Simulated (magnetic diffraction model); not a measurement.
## Solving a magnetic structure from powder neutron data: Li2FeAgF6

Space group Fm-3m (no. 225), a = 7.3660 Å.

| site | atom | x | y | z |
| --- | --- | --- | --- | --- |
| 4b | Ag | 1/2 | 0 | 0 |
| 4a | Fe | 0 | 0 | 0 |
| 24e | F | 0 | 0 | 0.7833 |
| 8c | Li | 1/4 | 1/4 | 3/4 |

The compound is invented for this exercise: a known structure type with other elements, its cell scaled to their sizes and not relaxed.

Only Fe is taken to order (form factors of Fe3+); orders and moment sizes are assumed, and not adapted to the symmetry. Radiation: neutrons of λ = 4.2 Å, 3° to 80°; isotropic B of 0.2 Å² (Ag), 0.2 Å² (Fe), 0.35 Å² (F) and 0.42 Å² (Li). The intensities are simulated: I ∝ L Σ (|F_N|² + |F_M⊥|²) for unpolarised neutrons, with F_M = 2.695 fm/μB × Σ f(s) S exp(2πi Q·r) exp(−B s²) at Q = H ± k (one set where k and −k are equivalent), only the part normal to Q counting and L = 1/(sin²θ cos θ). For collinear order S is the moment m, which repeats by lattice and centring translations R with the sign exp(−2πi k·R). Form factors are spin-only for 3d ions and dipole or tabulated for f ions, scattering lengths are Sears's of 1992, and absorption is left out. A label names one of the reflections at its angle. The strongest nuclear line in the range is 100, and lines under 0.2 are left out.

Above the ordering temperature:

```
2θ (°)    index      I
 59.18  (1 1 1)   19.0
 69.53  (2 0 0)  100.0
```

Below it (cell unchanged):

| 2θ (°) | I |
| --- | --- |
| 59.18 | 32.2 |
| 69.53 | 107.2 |

**Question.** Find the propagation vector, then choose among these models:
A. collinear moments along [010], 4.47 μB on Fe
B. collinear moments along [111], 4.47 μB on Fe
C. collinear moments along [101], 4.47 μB on Fe

No line moves, and magnetic intensity falls on nuclear lines such as the one at 59.18°, so the magnetic cell equals the chemical primitive cell: k = 0.

Magnetic intensity, observed (below minus above) and for each model:

| 2θ (°) | index | observed | A | B | C |
| --- | --- | --- | --- | --- | --- |
| 59.18 | (1 1 1) | 13.1 | 13.1 | 13.1 | 13.1 |
| 69.53 | (2 0 0) | 7.2 | 7.2 | 7.2 | 7.2 |

Models A, B and C match alike on every line, so these data can't choose among them (such ties are often domains of one structure): a powder sees only the angle between collinear moments and the unique axis of a uniaxial spin configuration, and no direction at all where the configuration is cubic.

The structure used: k = (0 0 0), collinear moments along [010], 4.47 μB on Fe.

[Logs are printed without paths, hosts, clocks, repeated set-up lines and the standing remarks that a program may print on its own settings, such as how far it seeks lower states.]
